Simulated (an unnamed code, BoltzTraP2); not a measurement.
# Band extrema and thermoelectric coefficients of Ba2SeS (invented, alpha-NaFeO2 type), part 2 of 4

How do electrons and holes move in Ba2SeS (invented, alpha-NaFeO2 type)? Find the band edges, their curvature and the transport coefficients against doping.

unnamed code; DFT PBE, scalar-relativistic, plane waves, PAW.

So far, gap on the ground-state mesh (eV): step 2 (a first look on a coarse mesh) 2.10; step 3 (relaxing cell and atoms, k-mesh 9×9×9, smearing width 0.02 eV) 2.11. The relaxed cell has a = 4.624, c = 22.679 Å (conventional setting).

### Step 5. Bands over the whole zone

A mesh of 18×18×18 points at fixed density shows where the extrema lie and feeds the interpolation.

Contents of input.yaml:

```yaml
crystal:
  lattice:
    - [2.3119980054, 1.3348325034, 7.5597139879]
    - [-2.3119980054, 1.3348325034, 7.5597139879]
    - [0.0, -2.669665509, 7.5597138992]
  atoms:
    - { symbol: S, position: [1.0, 0.0, 0.0] }
    - { symbol: Se, position: [0.5, 0.5, 0.5] }
    - { symbol: Ba, position: [0.252753963, 0.252753963, 0.252753963] }
    - { symbol: Ba, position: [0.747246037, 0.747246037, 0.747246037] }
kpoints:
  mp_grid: { grid: [9, 9, 9] }
  band_path:
    path:
      - [[0.0, 0.0, 0.0], [0.5, 0.5, 0.5], [0.81254825, 0.18745175, 0.5]]
      - [[0.5, -0.18745175, 0.18745175], [0.5, 0.0, 0.0], [0.0, 0.0, 0.0], [0.34372587, -0.34372587, 0.0]]
      - [[0.65627413, 0.0, 0.34372587], [0.5, 0.0, 0.5], [0.0, 0.0, 0.0]]
    npoints: 8
hamiltonian:
  xc: pbe
scf:
  occupations: { method: gaussian, width: 0.01 }
  n_extra_bands: 10
output:
  eigenvalues: true
  boltztrap: { nscf_kmesh: [18, 18, 18] }
checkpoint:
  read: start.run
  write: ck
  compress: false
  write_wavefunctions: false
  write_every: 100000
```

Run with:

```bash
$ dft run input.yaml --threads 2 --pin off --max-ram 5120MiB --backend cpu --events-out ev --progress --plain --runs-dir out
```

Numbers of over 12 decimals in the logs are rounded to 6 here.

Output:

```text
Warning: checkpoint.read: basis.xc_grid differs: saved 2, current 1 (points along each axis for each point of the dense box; where the key is left out runs that use forces, runs that use the stress, dielectric runs by a finite field, finite-displacement phonons, runs of phonons.displacement_patterns under a GGA or a meta-GGA, phonons by method: dfpt, dielectric runs by the response, runs on support functions, runs on [...]
[...]
Crystal: 4 atoms, lattice volume = 139.982 Å³
Basis set: ecut = 420 eV, 2743 PW (Γ), FFT grids on a1−a3, a2−a3, a3
Bands: 31, of which v1, the nominal top of the filled ones, is band 21 counted from 1 (20 counted from 0)
Symmetry: 12 space group operations
[...]
k-points: 85 of 729
[...]
SCF iter   2: F=-18278.631771 eV  HF=-18278.631771 eV  |F-HF|=5.09e-11  |Δ(HF+E_count)|=   4.24e-8  Δρ=2.55e-7  dr2=4.81e-11  ethr=1.70e-12  ⟨swp⟩=7.9  Hψ=11850  notcnv=0
SCF 1 converged in 2 iterations: F = -18278.631771 eV  dr2 = 4.81e-11
[...]
NSCF: frozen V_eff on 59 k-points
[...]
SCF converged after 2 iterations
Free energy (F): -18278.631771 eV
[...]
Internal energy: -18278.631771 eV  (E = F + TS)
E sigma→0 (E₀):  -18278.631771 eV
Fermi energy:    7.014631 eV
[...]
--- Band table (eV; the first three rows and the last of 85) ---
  k-point 0: bands = [... 17 lower, 4.8896, 5.9099, 5.9581, 5.9581, 9.2041, 9.6938, 9.6938, 9.6972, ... 6 higher]
  k-point 1: bands = [... 17 lower, 4.9661, 5.5672, 5.8248, 5.8861, 9.5312, 9.5779, 9.9316, 9.9334, ... 6 higher]
  k-point 2: bands = [... 17 lower, 5.0080, 5.2614, 5.6087, 5.7265, 9.2876, 10.1376, 10.3648, 10.5671, ... 6 higher]
  k-point 84: bands = [... 17 lower, 5.0969, 5.3668, 5.6086, 5.6163, 9.3635, 9.7932, 10.3593, 10.5766, ... 6 higher]
```

The job ended after 19 s (2 threads of AMD EPYC 9R45, shared host; peak memory 1.3 GiB; 37 s of CPU time).

This step gave:

```yaml
free_energy: -18278.6318 eV
```

Electronic bands along the path, in eV, zero at the Fermi level of the run; v1 is the highest filled band, c1 the lowest empty one:

```
     point     v4     v3     v2     v1    c1    c2    c3    c4
         Γ  -2.12  -1.10  -1.06  -1.06  2.19  2.68  2.68  2.68
   halfway  -2.02  -1.51  -1.23  -1.23  2.60  2.83  2.88  2.88
         T  -1.86  -1.86  -1.47  -1.47  2.73  2.89  3.37  3.37
   halfway  -1.90  -1.61  -1.45  -1.42  2.04  2.16  3.85  3.90
        H2  -1.86  -1.77  -1.76  -1.70  2.63  2.79  3.87  4.12
jump to H0  -1.86  -1.77  -1.76  -1.70  2.63  2.79  3.87  4.12
   halfway  -1.90  -1.88  -1.61  -1.57  2.67  2.89  3.64  3.87
         L  -1.89  -1.85  -1.77  -1.55  2.16  2.32  4.38  4.80
   halfway  -1.98  -1.72  -1.47  -1.33  2.22  3.17  3.34  3.71
         Γ  -2.12  -1.10  -1.06  -1.06  2.19  2.68  2.68  2.68
   halfway  -1.93  -1.72  -1.71  -1.36  2.74  3.11  3.29  3.33
        S0  -1.87  -1.78  -1.76  -1.66  2.61  3.22  3.35  4.22
jump to S2  -1.87  -1.78  -1.76  -1.66  2.61  3.22  3.35  4.22
   halfway  -2.02  -1.69  -1.61  -1.46  1.49  3.66  3.98  4.98
         F  -2.10  -1.70  -1.27  -1.23  1.02  4.09  4.33  4.56
   halfway  -1.86  -1.81  -1.66  -1.51  2.23  2.82  3.47  3.48
         Γ  -2.12  -1.10  -1.06  -1.06  2.19  2.68  2.68  2.68
```

On this path the gap is indirect, 2.08 eV, with the valence top at Γ and the conduction bottom at F. The least direct gap is 2.26 eV.

### Step 6. Effective masses

The curvature is taken from levels at small steps around each extremum, in 13 directions and at two step lengths.

input.yaml, the sections that differ from step 5:

```yaml
kpoints:
  mp_grid: { grid: [9, 9, 9] }
output:
  eigenvalues: true
  eigenstates:
    kpoints:
      - [0.0, -0.5, -0.5]
      - [0.002943727, -0.502943727, -0.5]
      - [0.001699562, -0.498300438, -0.503399124]
      - [0.009625327, -0.490374673, -0.490374673]
      - [0.003283301, -0.500879758, -0.502403543]
      - [0.000879758, -0.503283301, -0.497596457]
      - [0.008887663, -0.495275396, -0.493193866]
      - [-0.004724604, -0.508887663, -0.506806134]
      [... 151 more points cut here ...]
# crystal, hamiltonian, scf, checkpoint: as in step 5
```

Output:

```text
[...]
Crystal: 4 atoms, lattice volume = 139.982 Å³
Basis set: ecut = 420 eV, 2743 PW (Γ), FFT grids on a1−a3, a2−a3, a3
Bands: 31, of which v1, the nominal top of the filled ones, is band 21 counted from 1 (20 counted from 0)
Symmetry: 12 space group operations
[...]
k-points: 85 of 729
[...]
SCF iter   2: F=-18278.631771 eV  HF=-18278.631771 eV  |F-HF|=5.09e-11  |Δ(HF+E_count)|=   4.24e-8  Δρ=2.55e-7  dr2=4.81e-11  ethr=1.70e-12  ⟨swp⟩=7.9  Hψ=11850  notcnv=0
SCF 1 converged in 2 iterations: F = -18278.631771 eV  dr2 = 4.81e-11
[...]
SCF converged after 2 iterations
Free energy (F): -18278.631771 eV
[...]
Internal energy: -18278.631771 eV  (E = F + TS)
E sigma→0 (E₀):  -18278.631771 eV
Fermi energy:    7.014631 eV
[...]
--- Band table (eV; the first three rows and the last of 85) ---
  k-point 0: bands = [... 17 lower, 4.8896, 5.9099, 5.9581, 5.9581, 9.2041, 9.6938, 9.6938, 9.6972, ... 6 higher]
  k-point 1: bands = [... 17 lower, 4.9661, 5.5672, 5.8248, 5.8861, 9.5312, 9.5779, 9.9316, 9.9334, ... 6 higher]
  k-point 2: bands = [... 17 lower, 5.0080, 5.2614, 5.6087, 5.7265, 9.2876, 10.1376, 10.3648, 10.5671, ... 6 higher]
  k-point 84: bands = [... 17 lower, 5.0969, 5.3668, 5.6086, 5.6163, 9.3635, 9.7932, 10.3593, 10.5766, ... 6 higher]
```

Run time: 7.6 s. Hardware: 2 threads; peak memory 0.66 GiB; 15 s of CPU time.

Numbers from this step:

- gap: 2.080 eV
- least direct gap at the extrema: 2.257 eV

Principal masses from central differences at 0.008 and 0.03 1/Å; none where several bands meet, where no mass tensor could be fitted or where the gap at the point is too small for a parabola. Band extrema:

```
      band  point  k1    k2    k3  valleys in the zone  degeneracy  E - E_VBM (eV)  direct gap there (eV)  m1 (m_e)  m2 (m_e)  m3 (m_e)  DOS mass of one valley (m_e)  conductivity mass (m_e)  non-parabolicity (1/eV)
conduction      F   0  -0.5  -0.5                    3           1            2.08                  2.257     0.325     0.329      1.31                          0.52                    0.436                        -
   valence      Γ   0     0     0                    1           2               0                  3.246         -         -         -                             -                        -                        -
   valence      F   0  -0.5  -0.5                    3           1         -0.1771                  2.257     0.365     0.836      14.3                          1.63                    0.748                        -
```

Cartesian directions of the cell. Directional masses, by row:

```
      band  point  branch from the edge  offset from the edge (eV)  m along 100 (m_e)  m along 010 (m_e)  m along 001 (m_e)  m along 110 (m_e)  m along 101 (m_e)  m along 011 (m_e)  m along 111 (m_e)
conduction      F                     1                          0              0.523              0.372              0.439              0.615              0.859              0.514               1.15
   valence      Γ                     1                          0               1.22               1.19              0.817               1.21               1.24              0.622                1.9
   valence      Γ                     2                          0              0.292              0.293              0.817              0.293              0.395              0.576              0.321
   valence      Γ                     3                     0.0482              0.767              0.764              0.333              0.766              0.464              0.465              0.534
   valence      F                     1                          0                  1              0.461               1.18               1.68               2.14              0.823               5.09
   valence      F                     2                      0.032              0.931              0.813              0.546              0.997               2.72               1.09               7.01
```

The band alignment (eV, zero at the valence-band maximum):

```
              energy (eV)
conduction F         2.08
   valence Γ         0.00
   valence Γ         0.00
   valence Γ        -0.05
   valence F        -0.18
   valence F        -0.21
```

The refined gap is 2.080 eV, 33 meV under the value on the ground-state mesh, which misses an extremum. Spin–orbit coupling is left out, and with these heavy atoms it can move the edges and change the masses.

(Continued in part 3 of 4.)

[Launcher and loader lines and one remark on files are left out of these logs.]

[Logs are printed without paths, hosts, clocks, repeated set-up lines and the standing remarks that a program may print on its own settings, such as how far it seeks lower states.]

[Hosts, paths, dates, database ids (printed as entryN), source tags and the programs' standing remarks are cut or masked in the printed files.]
